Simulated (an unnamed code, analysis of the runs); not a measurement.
# Scatterers in a linear C chain, part 2 of 3

Which defect blocks the current most, and in which spin?

unnamed code; DFT RPBE, plane waves, PAW; relaxation of a chain's period (the session's first sound run).

So far, transmission at the energy nearest the Fermi level, one spin: step 5 (transmission, 18 atoms, defect HH set into the chain) 0.0267.

## 7. Relaxation of the scattering region, 17 atoms, defect Li placed at the side, top site

This step: DFT RPBE, plane waves, PAW; relaxation of a junction in a chain, ends held (unnamed code).

System of this step: linear C chain, Li placed at the side, top site. The cell holds 17 atoms: 16 C and 1 Li. Cell: a = 7.500 Å, b = 7.500 Å, c = 20.588 Å, α = 90.0°, β = 90.0°, γ = 90.0°. Regions: held atoms, 7 atoms (7 C); free atoms, 10 atoms (9 C and 1 Li). Vacuum lies along a and b. The structure's axis is c.

10 atoms at the defect are free to relax, while 7 stay where the perfect chain has them, so that the ends still repeat as a lead.

The input, input.yaml:

```yaml
crystal:
  lattice:
    - [7.5, 0.0, 0.0]
    - [0.0, 7.5, 0.0]
    - [0.0, 0.0, 20.5876434259]
  atoms:
    - { symbol: C, position: [0.5, 0.5, 0.0] }
    - { symbol: C, position: [0.5, 0.5, 0.0625] }
    - { symbol: C, position: [0.5, 0.5, 0.125] }
    - { symbol: C, position: [0.5, 0.5, 0.1875] }
    - { symbol: C, position: [0.5, 0.5, 0.25] }
    - { symbol: C, position: [0.5, 0.5, 0.3125] }
    - { symbol: C, position: [0.5, 0.5, 0.375] }
    - { symbol: C, position: [0.5, 0.5, 0.4375] }
    - { symbol: C, position: [0.5, 0.5, 0.5] }
    - { symbol: C, position: [0.5, 0.5, 0.5625] }
    - { symbol: C, position: [0.5, 0.5, 0.625] }
    - { symbol: C, position: [0.5, 0.5, 0.6875] }
    - { symbol: C, position: [0.5, 0.5, 0.75] }
    - { symbol: C, position: [0.5, 0.5, 0.8125] }
    - { symbol: C, position: [0.5, 0.5, 0.875] }
    - { symbol: C, position: [0.5, 0.5, 0.9375] }
    - { symbol: Li, position: [0.5, 0.76384, 0.5] }
kpoints:
  mp_grid: { grid: [1, 1, 3] }
scf:
  occupations: { method: fermi_dirac, width: 0.05 }
hamiltonian:
  xc: rpbe
relax:
  constraints: [{ sites: [0, 1, 2, 3, 13, 14, 15] }]
  f_tol: 0.03
  max_steps: 40
```

On the command line:

```bash
dft run input.yaml --threads 4 --pin off --max-ram 8192MiB --backend cpu --events-out ev --progress --plain --runs-dir out
```

It took 13 s on 4 threads of AMD EPYC 9R14 (Zen 4), shared host; peak memory 1.1 GiB; 48 s of CPU time.

The steps of the relaxation:

```csv
step,energy less that of the first step (eV),largest force component (eV/Å)
1,0.0000,0.6947
2,-0.0180,0.6034
3,-0.0404,0.3891
4,-0.0748,0.2050
5,-0.0847,0.0402
6,-0.0857,0.0297
7,-0.0861,0.0151
```

The run keeps the 4 symmetry operations that it works with, so distortions that break them were not tested.

The atoms that moved most (Å):

```csv
atom,dx,dy,dz,length
C9,0.000,-0.490,0.000,0.490
Li17,0.000,-0.437,0.000,0.437
C10,0.000,-0.286,0.000,0.286
C8,0.000,-0.286,0.000,0.286
C11,0.000,-0.205,0.006,0.205
C7,0.000,-0.205,-0.006,0.205
C12,0.000,-0.104,0.002,0.104
C6,0.000,-0.104,-0.002,0.104
```

Final coordinates:

```cif
data_structure
_symmetry_space_group_name_H-M 'P 1'
_symmetry_Int_Tables_number 1
_cell_length_a 7.5000
_cell_length_b 7.5000
_cell_length_c 20.5876
_cell_angle_alpha 90.000
_cell_angle_beta 90.000
_cell_angle_gamma 90.000
_cell_volume 1158.05
loop_
_atom_site_label
_atom_site_type_symbol
_atom_site_fract_x
_atom_site_fract_y
_atom_site_fract_z
_atom_site_occupancy
C1 C 0.50000 0.50000 0.00000 1
C2 C 0.50000 0.50000 0.06250 1
C3 C 0.50000 0.50000 0.12500 1
C4 C 0.50000 0.50000 0.18750 1
C5 C 0.50000 0.49496 0.24992 1
C6 C 0.50000 0.48618 0.31241 1
C7 C 0.50000 0.47264 0.37472 1
C8 C 0.50000 0.46180 0.43750 1
C9 C 0.50000 0.43468 0.50000 1
C10 C 0.50000 0.46180 0.56250 1
C11 C 0.50000 0.47264 0.62528 1
C12 C 0.50000 0.48618 0.68759 1
C13 C 0.50000 0.49496 0.75008 1
C14 C 0.50000 0.50000 0.81250 1
C15 C 0.50000 0.50000 0.87500 1
C16 C 0.50000 0.50000 0.93750 1
Li17 Li 0.50000 0.70554 0.50000 1
```

Numbers from this step:

| Property | Result |
| --- | --- |
| energy at zero smearing | -4227.6568 eV |

The largest force component on a free atom ends at 0.015 eV/Å, under the limit of 0.03. Li ends nearest to C at 2.03 Å, C at 2.24 Å and C at 2.24 Å. 1 atom of the wire itself, hydrogen apart, moved by over 0.45 Å, up to 0.49 Å.

## 8. Transmission, 17 atoms, defect Li placed at the side, top site

This step: DFT RPBE, plane waves, PAW; transmission of a junction in a chain (unnamed code).

The transmission is computed for this geometry in the same way.

The input, input.yaml:

```yaml
crystal:
  lattice:
    - [7.5, 0.0, 0.0]
    - [0.0, 7.5, 0.0]
    - [0.0, 0.0, 20.5876434259]
  atoms:
    - { symbol: C, position: [0.5, 0.5, 0.0] }
    - { symbol: C, position: [0.5, 0.5, 0.0625] }
    - { symbol: C, position: [0.5, 0.5, 0.125] }
    - { symbol: C, position: [0.5, 0.5, 0.1875] }
    - { symbol: C, position: [0.5, 0.4949625849, 0.2499246089] }
    - { symbol: C, position: [0.5, 0.4861761858, 0.3124056361] }
    - { symbol: C, position: [0.5, 0.4726439309, 0.3747172798] }
    - { symbol: C, position: [0.5, 0.4618025129, 0.4375016035] }
    - { symbol: C, position: [0.5, 0.4346773694, 0.5] }
    - { symbol: C, position: [0.5, 0.4618025129, 0.5624983965] }
    - { symbol: C, position: [0.5, 0.4726439309, 0.6252827202] }
    - { symbol: C, position: [0.5, 0.4861761858, 0.6875943639] }
    - { symbol: C, position: [0.5, 0.4949625849, 0.7500753911] }
    - { symbol: C, position: [0.5, 0.5, 0.8125] }
    - { symbol: C, position: [0.5, 0.5, 0.875] }
    - { symbol: C, position: [0.5, 0.5, 0.9375] }
    - { symbol: Li, position: [0.5, 0.7055424337, 0.5] }
kpoints:
  mp_grid: { grid: [1, 1, 6] }
scf:
  occupations: { method: fermi_dirac, width: 0.05 }
hamiltonian:
  xc: rpbe
output:
  transmission:
    e_range: [-2, 2]
    de: 0.035
    kmesh: [1, 1]
    reduced_basis: true
    leads: [[15, 0]]
  dos: { projected: true, e_range: [-4, 3] }
  write_potential: true
  write_density: true
  volumetric_format: npy
```

Run time: 16 s. Hardware: 4 threads; peak memory 1.4 GiB; 53 s of CPU time.

This step gave:

```
energy at zero smearing                                      : -4227.6480 eV
transmission at the energy nearest the Fermi level, one spin : 1.995
step of the lead's Hamiltonian                               : 29.4 meV
conductance of the junction                                  : 1.995 G₀
```

Table of transmission, one spin by energy, zero at the Fermi level:

energy (eV), transmission, one spin and a bar from the least value:
```
    -2.00       1.99 ##############################
    -1.90       1.99 ##############################
    -1.79       1.99 ##############################
    -1.69       1.99 ##############################
    -1.58       1.99 ##############################
    -1.48       1.99 ##############################
    -1.37       1.99 ##############################
    -1.23       1.99 ##############################
    -1.12       1.99 ##############################
    -1.02       1.99 ##############################
    -0.92       1.99 ##############################
    -0.81       1.99 ##############################
    -0.70       1.99 ##############################
    -0.60       1.99 ##############################
    -0.49       1.99 ##############################
    -0.39       1.99 ##############################
    -0.28       1.99 ##############################
    -0.18       1.99 ##############################
    -0.07       1.99 ##############################
    -0.01       1.99 ##############################
     0.07       1.99 ##############################
     0.17       2.00 ##############################
     0.28       2.00 ##############################
     0.38       2.00 ##############################
     0.48       2.00 ##############################
     0.59       2.00 ##############################
     0.69       2.00 ##############################
     0.80       2.00 ##############################
     0.91       2.00 ##############################
     1.01       2.00 ##############################
     1.11       2.00 ##############################
     1.22       1.98 #############################
     1.36       1.66 ###############
     1.47       1.33 
     1.57       1.82 ######################
     1.68       1.91 ##########################
     1.78       1.94 ###########################
     1.89       1.95 ############################
     1.99       1.96 ############################
```

The open channels of the lead, one spin stays at 2 for energy from -2 to 1.99 eV.

Projected DOS an atom over height of the atomic layer and energy from the Fermi level. Layers: C C C C C C C C LiC C C C C C C C (hydrogen named only where alone); broadened by a Gaussian of 0.15 eV, since few k-points sample the long cell.

Ten even steps from '0' (0.09 states/eV) to '9' (1.71 states/eV), each cell a mean:
```
0000000090000000
0000000030000000
0000000000000000
0000000000000000
0000000000000000
0000000000000000
0000000000000000
0000000000000000
0000000000000000
0000000000000000
0000000000000000
0000000000000000
0000000000000000
1000010000010000
1010010000010010
1111110000011111
1001000000000100
1111111101111111
1111111101111111
1111111101111111
1111111101111111
1111111101111111
```
Columns: height of the atomic layer (Å) from 0 to 19.3; rows upwards: energy from the Fermi level (eV) from -3.98 to 1.47.

The conductance is 1.99 G₀, with 2 channels a spin open in the lead. The lead's Hamiltonian steps by 29.4 meV, which the program calls too much for a lead.

## 9. Conductance and thermopower from T(E), 17 atoms

This step: Landauer integrals over the computed T(E), interpolated linearly between its energies (analysis of the runs above).

Numbers from this step:

| Item | Value |
| --- | --- |
| conductance at 300 K, interpolated from T(E) | 1.995 G₀ |
| thermopower at 300 K | -0.009051 μV/K |
| Lorenz number over L0 | 0.9994 |

T(E) held rigid; rough near sharp steps of T(E). The conductance at 300 K by shift of the leads' level:

```csv
shift of the leads' level (eV),conductance at 300 K (G₀)
-1.65,1.99
-1.55,1.99
-1.40,1.99
-1.30,1.99
-1.20,1.99
-1.10,1.99
-0.95,1.99
-0.85,1.99
-0.75,1.99
-0.65,1.99
-0.50,1.99
-0.40,1.99
-0.30,1.99
-0.15,1.99
-0.05,1.99
0.05,1.99
0.15,2.00
0.30,2.00
0.40,2.00
0.50,2.00
0.65,2.00
0.75,2.00
0.85,2.00
0.95,2.00
1.10,2.00
1.20,1.98
1.30,1.85
1.40,1.36
1.55,1.73
1.65,1.89
```

T(E) held rigid; rough near sharp steps of T(E). The thermopower at 300 K by shift of the leads' level:

```csv
shift of the leads' level (eV),thermopower at 300 K (μV/K)
-0.6,-0.00126
-0.4,-0.00292
-0.2,-0.00549
0.0,-0.00905
0.2,-0.0141
0.4,-0.0203
0.6,-0.0269
0.8,-0.0264
1.0,0.0510
1.2,1.87
1.4,18.0
1.6,-6.01
```

The two levels move by half the bias each and T(E) is held rigid. Table of current from the zero-bias T(E) by bias:

```csv
bias (V),current from the zero-bias T(E) (μA)
0.000,0
0.100,15.5
0.200,30.9
0.300,46.4
0.400,61.8
0.500,77.3
0.600,92.7
0.700,108
0.800,124
0.900,139
1.000,155
1.100,170
1.200,186
1.300,201
1.400,216
1.500,232
1.600,247
1.700,263
1.800,278
1.900,294
2.000,309
```

The thermopower is -0.00905 μV/K. The Lorenz ratio is 1.00, where the Wiedemann-Franz law gives 1. Moving the level by up to 0.1 eV either way gives -0.011 to -0.0071 μV/K.

## 10. Relaxation of the scattering region, 16 atoms, defect two C replaced by Sn, 3 periods apart

This step: DFT RPBE, plane waves, PAW; relaxation of a junction in a chain, ends held (unnamed code).

System of this step: linear C chain, two C replaced by Sn, 3 periods apart. The cell holds 16 atoms: 14 C and 2 Sn. Its edges and angles: a = 7.500 Å, b = 7.500 Å, c = 22.856 Å, α = 90.0°, β = 90.0°, γ = 90.0°. Regions: held atoms, 8 atoms (8 C); free atoms, 8 atoms (6 C and 2 Sn). Vacuum lies along a and b. The structure's axis is c.

8 atoms at the defect are free to relax, while 8 stay where the perfect chain has them, so that the ends still repeat as a lead.

The input, input.yaml:

```yaml
crystal:
  lattice:
    - [7.5, 0.0, 0.0]
    - [0.0, 7.5, 0.0]
    - [0.0, 0.0, 22.8556434259]
  atoms:
    - { symbol: C, position: [0.5, 0.5, 0.0] }
    - { symbol: C, position: [0.5, 0.5, 0.056298031] }
    - { symbol: C, position: [0.5, 0.5, 0.112596061] }
    - { symbol: C, position: [0.5, 0.5, 0.168894092] }
    - { symbol: C, position: [0.5, 0.5, 0.225192123] }
    - { symbol: C, position: [0.5, 0.5, 0.281490153] }
    - { symbol: C, position: [0.5, 0.5, 0.337788184] }
    - { symbol: Sn, position: [0.5, 0.5, 0.418894092] }
    - { symbol: C, position: [0.5, 0.5, 0.5] }
    - { symbol: C, position: [0.5, 0.5, 0.556298031] }
    - { symbol: Sn, position: [0.5, 0.5, 0.637403939] }
    - { symbol: C, position: [0.5, 0.5, 0.718509847] }
    - { symbol: C, position: [0.5, 0.5, 0.774807877] }
    - { symbol: C, position: [0.5, 0.5, 0.831105908] }
    - { symbol: C, position: [0.5, 0.5, 0.887403939] }
    - { symbol: C, position: [0.5, 0.5, 0.943701969] }
kpoints:
  mp_grid: { grid: [1, 1, 3] }
scf:
  occupations: { method: fermi_dirac, width: 0.05 }
hamiltonian:
  xc: rpbe
relax:
  constraints: [{ sites: [0, 1, 2, 3, 12, 13, 14, 15] }]
  f_tol: 0.03
  max_steps: 40
```

Run time: 12 s. Hardware: 4 threads; peak memory 1.2 GiB; 39 s of CPU time.

The steps of the relaxation:

```csv
step,energy less that of the first step (eV),largest force component (eV/Å)
1,0.0000,3.0456
2,-0.1215,0.7551
3,-0.1281,0.0897
4,-0.1282,0.0141
```

The atoms that moved most (Å):

```csv
atom,dx,dy,dz,length
C7,0.000,0.000,-0.047,0.047
Sn8,0.000,0.000,-0.030,0.030
C10,0.000,0.000,-0.028,0.028
C12,0.000,0.000,0.023,0.023
C6,0.000,0.000,-0.022,0.022
C5,0.000,0.000,-0.020,0.020
Sn11,0.000,0.000,0.007,0.007
```

Final coordinates:

```cif
data_structure
_symmetry_space_group_name_H-M 'P 1'
_symmetry_Int_Tables_number 1
_cell_length_a 7.5000
_cell_length_b 7.5000
_cell_length_c 22.8556
_cell_angle_alpha 90.000
_cell_angle_beta 90.000
_cell_angle_gamma 90.000
_cell_volume 1285.63
loop_
_atom_site_label
_atom_site_type_symbol
_atom_site_fract_x
_atom_site_fract_y
_atom_site_fract_z
_atom_site_occupancy
C1 C 0.50000 0.50000 0.00000 1
C2 C 0.50000 0.50000 0.05630 1
C3 C 0.50000 0.50000 0.11260 1
C4 C 0.50000 0.50000 0.16889 1
C5 C 0.50000 0.50000 0.22430 1
C6 C 0.50000 0.50000 0.28051 1
C7 C 0.50000 0.50000 0.33575 1
Sn8 Sn 0.50000 0.50000 0.41759 1
C9 C 0.50000 0.50000 0.50022 1
C10 C 0.50000 0.50000 0.55509 1
Sn11 Sn 0.50000 0.50000 0.63773 1
C12 C 0.50000 0.50000 0.71953 1
C13 C 0.50000 0.50000 0.77481 1
C14 C 0.50000 0.50000 0.83111 1
C15 C 0.50000 0.50000 0.88740 1
C16 C 0.50000 0.50000 0.94370 1
```

Numbers from this step:

| Quantity | Value |
| --- | --- |
| energy at zero smearing | -15575.6943 eV |

The largest force component on a free atom ends at 0.014 eV/Å, under the limit of 0.03. The first Sn ends nearest to C at 1.87 Å and C at 1.89 Å.

## 11. The open system, 16 atoms, defect two C replaced by Sn, 3 periods apart

This step: DFT RPBE, plane waves, PAW; transmission of a junction in a chain (unnamed code).

The input, input.yaml:

```yaml
crystal:
  lattice:
    - [7.5, 0.0, 0.0]
    - [0.0, 7.5, 0.0]
    - [0.0, 0.0, 22.8556434259]
  atoms:
    - { symbol: C, position: [0.5, 0.5, -1.0e-10] }
    - { symbol: C, position: [0.5, 0.5, 0.0562980309] }
    - { symbol: C, position: [0.5, 0.5, 0.1125960614] }
    - { symbol: C, position: [0.5, 0.5, 0.1688940919] }
    - { symbol: C, position: [0.5, 0.5, 0.2242995492] }
    - { symbol: C, position: [0.5, 0.5, 0.2805130317] }
    - { symbol: C, position: [0.5, 0.5, 0.3357518511] }
    - { symbol: Sn, position: [0.5, 0.5, 0.4175896513] }
    - { symbol: C, position: [0.5, 0.5, 0.5002172097] }
    - { symbol: C, position: [0.5, 0.5, 0.5550944983] }
    - { symbol: Sn, position: [0.5, 0.5, 0.6377259108] }
    - { symbol: C, position: [0.5, 0.5, 0.7195293746] }
    - { symbol: C, position: [0.5, 0.5, 0.7748078774] }
    - { symbol: C, position: [0.5, 0.5, 0.8311059079] }
    - { symbol: C, position: [0.5, 0.5, 0.8874039389] }
    - { symbol: C, position: [0.5, 0.5, 0.9437019694] }
kpoints:
  mp_grid: { grid: [1, 1, 6] }
scf:
  occupations: { method: fermi_dirac, width: 0.05 }
hamiltonian:
  xc: rpbe
output:
  transmission:
    e_range: [-2, 2]
    de: 0.035
    kmesh: [1, 1]
    reduced_basis: true
    leads: [[15, 0]]
  dos: { projected: true, e_range: [-4, 3] }
  write_potential: true
  write_density: true
  volumetric_format: npy
```

The job ended after 20 s (4 threads; peak memory 1.6 GiB).

Numbers from this step:

```
energy at zero smearing                                      : -15575.7743 eV
transmission at the energy nearest the Fermi level, one spin : 2.000
step of the lead's Hamiltonian                               : 38.1 meV
conductance of the junction                                  : 1.997 G₀
```

Transmission, one spin against energy, zero at the Fermi level:

```csv
energy (eV),"transmission, one spin"
-2.000,0.0696
-1.895,0.0806
-1.790,0.0947
-1.685,0.113
-1.615,0.128
-1.510,0.155
-1.405,0.192
-1.300,0.240
-1.195,0.303
-1.090,0.387
-0.985,0.498
-0.915,0.590
-0.810,0.759
-0.705,0.965
-0.600,1.20
-0.495,1.45
-0.390,1.67
-0.285,1.84
-0.215,1.92
-0.110,1.98
-0.005,2.00
0.100,1.99
0.205,1.97
0.310,1.94
0.415,1.93
0.485,1.93
0.590,1.93
0.695,1.95
0.800,1.96
0.905,1.98
1.010,2.00
1.115,2.00
1.185,1.99
1.290,1.96
1.395,1.90
1.500,1.83
1.605,1.73
1.710,1.63
1.815,1.51
1.885,1.44
```

The open channels of the lead, one spin stays at 2 for energy from -2 to 1.99 eV.

Projected DOS an atom over height of the atomic layer and energy from the Fermi level. Layers: C C C C C C Sn C C Sn C C C C C C (hydrogen named only where alone); broadened by a Gaussian of 0.15 eV, since few k-points sample the long cell.

Values in states/eV, 22 rows by 16 columns, each cell a mean:
```
0.18 0.19 0.15 0.20 0.17 0.40 1.12 0.38 0.35 1.19 0.39 0.16 0.22 0.14 0.21 0.16
0.19 0.15 0.18 0.16 0.21 0.67 1.64 0.66 0.61 1.75 0.65 0.19 0.19 0.15 0.19 0.15
0.16 0.24 0.13 0.24 0.14 0.40 0.93 0.35 0.39 0.82 0.41 0.15 0.23 0.17 0.19 0.21
0.17 0.23 0.15 0.23 0.14 0.23 0.62 0.21 0.24 0.53 0.25 0.15 0.22 0.18 0.19 0.20
0.18 0.20 0.17 0.20 0.17 0.21 0.63 0.22 0.23 0.61 0.21 0.17 0.20 0.18 0.19 0.19
0.19 0.20 0.18 0.19 0.19 0.20 0.69 0.23 0.24 0.67 0.20 0.19 0.20 0.19 0.19 0.20
0.20 0.20 0.20 0.19 0.22 0.19 0.82 0.27 0.28 0.80 0.19 0.21 0.19 0.21 0.20 0.21
0.23 0.22 0.26 0.18 0.29 0.16 1.14 0.35 0.36 1.12 0.16 0.29 0.18 0.27 0.20 0.24
0.18 0.15 0.21 0.11 0.25 0.09 1.01 0.30 0.30 0.99 0.09 0.25 0.11 0.22 0.14 0.19
0.04 0.05 0.04 0.04 0.05 0.03 0.21 0.06 0.06 0.20 0.04 0.05 0.04 0.04 0.04 0.04
0.18 0.36 0.03 0.42 0.02 0.37 0.26 0.07 0.06 0.28 0.40 0.02 0.45 0.04 0.36 0.19
0.42 0.88 0.07 1.00 0.05 0.86 0.77 0.17 0.16 0.81 0.92 0.05 1.07 0.08 0.86 0.44
0.16 0.34 0.02 0.39 0.02 0.32 0.36 0.07 0.07 0.37 0.34 0.02 0.41 0.03 0.33 0.17
0.01 0.02 0.00 0.02 0.00 0.02 0.02 0.00 0.00 0.02 0.02 0.00 0.02 0.00 0.02 0.01
0.06 0.00 0.07 0.03 0.02 0.08 0.01 0.01 0.01 0.01 0.07 0.02 0.03 0.07 0.00 0.05
0.65 0.01 0.79 0.37 0.17 0.85 0.18 0.07 0.08 0.17 0.81 0.16 0.36 0.82 0.03 0.61
0.84 0.02 1.02 0.49 0.21 1.10 0.26 0.08 0.09 0.25 1.06 0.20 0.47 1.06 0.03 0.79
0.13 0.00 0.15 0.08 0.03 0.17 0.04 0.01 0.01 0.04 0.16 0.03 0.07 0.16 0.01 0.12
0.02 0.08 0.05 0.00 0.06 0.07 0.01 0.02 0.02 0.01 0.07 0.06 0.00 0.05 0.08 0.02
0.17 0.84 0.51 0.01 0.63 0.74 0.06 0.21 0.21 0.06 0.70 0.60 0.01 0.51 0.85 0.17
0.21 1.06 0.65 0.01 0.78 0.95 0.09 0.22 0.22 0.09 0.89 0.74 0.01 0.64 1.06 0.22
0.04 0.18 0.11 0.00 0.13 0.16 0.02 0.03 0.03 0.02 0.15 0.12 0.00 0.11 0.18 0.04
```
Columns: height of the atomic layer (Å) from 1.29 to 22.9 (not evenly spaced); rows upwards: energy from the Fermi level (eV) from -3.98 to 1.47.

The conductance is 2.00 G₀, with 2 channels a spin open in the lead. The lead's Hamiltonian steps by 38.1 meV, which the program calls too much for a lead.

(Part 2 of 3 ends here.)

[Logs are printed without paths, hosts, clocks, repeated set-up lines and the standing remarks that a program may print on its own settings, such as how far it seeks lower states.]

[Hosts, paths, dates, database ids (printed as entryN), source tags and the programs' standing remarks are cut or masked in the printed files.]
